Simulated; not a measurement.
# Simulated STM of Rh(332), part 2 of 2

Wanted: filled- and empty-state images of Rh(332).

Plane-wave DFT, LDA, built-in PAW (the session's first sound run).

So far. Step 2 (Relaxing the slab): The work function of the upper face is 5.35 eV. Step 3 (Images and spectra): Over the biases and setpoints the corrugation runs from 1.1 to 1.6 Å.

## 4. Varying the input

A run with a changed input: it repeats the earlier run that gave the images with kpoints.mp_grid.grid from [22, 6, 1] to [6, 2, 1]; its output block differs too.

Contents of input.yaml:

```yaml
crystal:
  lattice:
    - [2.68700577, 0.0, 0.0]
    - [0.0, 12.6031742, 0.0]
    - [0.0, 0.0, 25.9117899437]
  atoms:
    - { symbol: Rh, position: [0.5, 0.54545455, 0.3280360029] }
    - { symbol: Rh, position: [0.0, 0.72727273, 0.3436690935] }
    - { symbol: Rh, position: [0.5, 0.90909091, 0.3593021842] }
    - { symbol: Rh, position: [0.0, 0.09090909, 0.3749352748] }
    - { symbol: Rh, position: [0.5, 0.27272727, 0.3905683655] }
    - { symbol: Rh, position: [0.0, 0.45454545, 0.4062014561] }
    - { symbol: Rh, position: [0.5, 0.63636364, 0.4218345468] }
    - { symbol: Rh, position: [0.0, 0.8184599139, 0.4346693995] }
    - { symbol: Rh, position: [0.5, -0.0002742321, 0.450125049] }
    - { symbol: Rh, position: [0.0, 0.1820987319, 0.4654932096] }
    - { symbol: Rh, position: [0.5, 0.3641947683, 0.4815798368] }
    - { symbol: Rh, position: [0.0, 0.5460405932, 0.4975148618] }
    - { symbol: Rh, position: [0.5, 0.7270750209, 0.511881063] }
    - { symbol: Rh, position: [0.0, 0.9086540589, 0.5260784973] }
    - { symbol: Rh, position: [0.5, 0.090463747, 0.5411335921] }
    - { symbol: Rh, position: [0.0, 0.2703950655, 0.5566707889] }
    - { symbol: Rh, position: [0.5, 0.4529515718, 0.572355086] }
    - { symbol: Rh, position: [0.0, 0.6392542555, 0.5905749792] }
    - { symbol: Rh, position: [0.5, 0.8204358785, 0.6023027563] }
    - { symbol: Rh, position: [0.0, 0.0006269071, 0.616652405] }
    - { symbol: Rh, position: [0.5, 0.1816695847, 0.6320605811] }
    - { symbol: Rh, position: [0.0, 0.3603335015, 0.6471278119] }
    - { symbol: Rh, position: [0.5, 0.5360292517, 0.6606467933] }
kpoints:
  mp_grid: { grid: [6, 2, 1] }
hamiltonian:
  xc: lda
scf:
  occupations: { method: fermi_dirac, width: 0.05 }
  convergence: { dr2_threshold: 1.0e-09 }
  n_extra_bands: 42
efield:
  axis: 3
  dipole_correction: true
  ramp_position: 0.97
  ramp_width: 0.06
output:
  band_densities: [{ e_range: [-0.7, 0] }, { e_range: [0, 0.7] }]
  write_potential: true
  write_density: true
  volumetric_format: npy
```

On the command line:

```console
$ dft run input.yaml --threads 4 --pin off --max-ram 12288MiB --backend cpu --events-out ev --progress --plain --runs-dir out
```

Run time: 2 min. Hardware: 4 threads of Arm Neoverse V1, shared host; peak memory 4.3 GiB; 7.5 min of CPU time.

```
                                    quantity  this run  earlier run  difference
              work function, upper face (eV)     5.366        5.354       0.012
               dipole along the normal (e·Å)  -3.91e-4     -1.97e-4     -1.9e-4
              decay constant at -0.7 V (Å⁻¹)     1.306        1.296       0.010
corrugation at -0.7 V, setpoint from 3 Å (Å)     1.324        1.368      -0.043
              decay constant at +0.7 V (Å⁻¹)     1.196        1.205     -0.0091
corrugation at +0.7 V, setpoint from 3 Å (Å)     1.629        1.611       0.018
```

What moves beyond 0.01 in its unit (for the dipole 0.5 % and 5e-5 e·Å, for corrugations under 0.1 Å a tenth of their size): corrugation at -0.7 V, setpoint from 3 Å (-0.0432 Å), dipole along the normal (-0.000194 e·Å), corrugation at +0.7 V, setpoint from 3 Å (+0.0183 Å), work function, upper face (+0.0118 eV) and decay constant at -0.7 V (+0.0102 Å⁻¹).

The change shows in the results, which are not taken further.

## 5. Varying the input

An input spoilt on purpose, to show how the run answers: it repeats the earlier run that gave the images with efield.amplitude to 3.0, and scf.max_iter set to 60; its output block differs too.

Changes to input.yaml since step 4:

```diff
@@ -30,3 +30,3 @@
 kpoints:
-  mp_grid: { grid: [6, 2, 1] }
+  mp_grid: { grid: [22, 6, 1] }
 hamiltonian:
@@ -37,2 +37,3 @@
   n_extra_bands: 42
+  max_iter: 60
 efield:
@@ -42,2 +43,3 @@
   ramp_width: 0.06
+  amplitude: 3.0
 output:
```

Run time: 10 min. Hardware: 4 threads; peak memory 7.8 GiB.

Residual by cycle:

cycle, log10 residual and a bar from the least value:
```
        1        3.1 ##############################
        2        2.6 ############################
        3        1.6 #########################
        4        0.0 ####################
        5       -0.7 ##################
        6       -1.5 ###############
        7       -2.5 #############
        8       -3.3 ##########
        9       -4.1 #######
       10       -4.5 ######
       11       -5.6 ###
       12       -6.4
```

The run was cut off at its time limit.

After 12 cycles the residual stands at 3.6e-7.

The fault put into the input: a field far too strong.

## 6. Results

```json
{"work function": "5.35 eV", "filled states, sample bias -0.2 V, setpoint the mean density at 3 Å": "corrugation 1.6 Å, highest over Rh", "filled states, sample bias -0.2 V, setpoint the mean density at 5 Å": "corrugation 1.2 Å, highest over Rh", "filled states, sample bias -0.7 V, setpoint the mean density at 3 Å": "corrugation 1.4 Å, highest over Rh", "filled states, sample bias -0.7 V, setpoint the mean density at 5 Å": "corrugation 1.1 Å, highest over Rh", "filled states, sample bias -1.5 V, setpoint the mean density at 3 Å": "corrugation 1.3 Å, highest over Rh", "filled states, sample bias -1.5 V, setpoint the mean density at 5 Å": "corrugation 1.1 Å, highest over Rh", "empty states, sample bias +0.2 V, setpoint the mean density at 3 Å": "corrugation 1.5 Å, highest over Rh", "empty states, sample bias +0.2 V, setpoint the mean density at 5 Å": "corrugation 1.3 Å, highest over Rh", "empty states, sample bias +0.7 V, setpoint the mean density at 3 Å": "corrugation 1.6 Å, highest over Rh", "empty states, sample bias +0.7 V, setpoint the mean density at 5 Å": "corrugation 1.3 Å, highest over Rh", "empty states, sample bias +1.5 V, setpoint the mean density at 3 Å": "corrugation 1.5 Å, highest over Rh", "empty states, sample bias +1.5 V, setpoint the mean density at 5 Å": "corrugation 1.2 Å, highest over Rh"}
```

In words: The bright spots lie over Rh in the filled states and over Rh in the empty states, with corrugations from 1.1 to 1.6 Å. Between 3 and 5 Å the density falls as exp(−2κz) with κ from 1.13 to 1.32 Å⁻¹, so the current drops by a factor of 9.6 to 14 per ångström. On this stepped face the corrugation is mostly the profile of the step. The Tersoff-Hamann model takes an s-wave tip and leaves out forces between tip and sample. The in-plane cell was held at the value typed in, not relaxed. Spin-orbit coupling is left out, which matters for the bands of elements this heavy.

[Logs are printed without paths, hosts, clocks, repeated set-up lines and the standing remarks that a program may print on its own settings, such as how far it seeks lower states.]

[Hosts, paths, dates, database ids (printed as entryN), source tags and the programs' standing remarks are cut or masked in the printed files.]
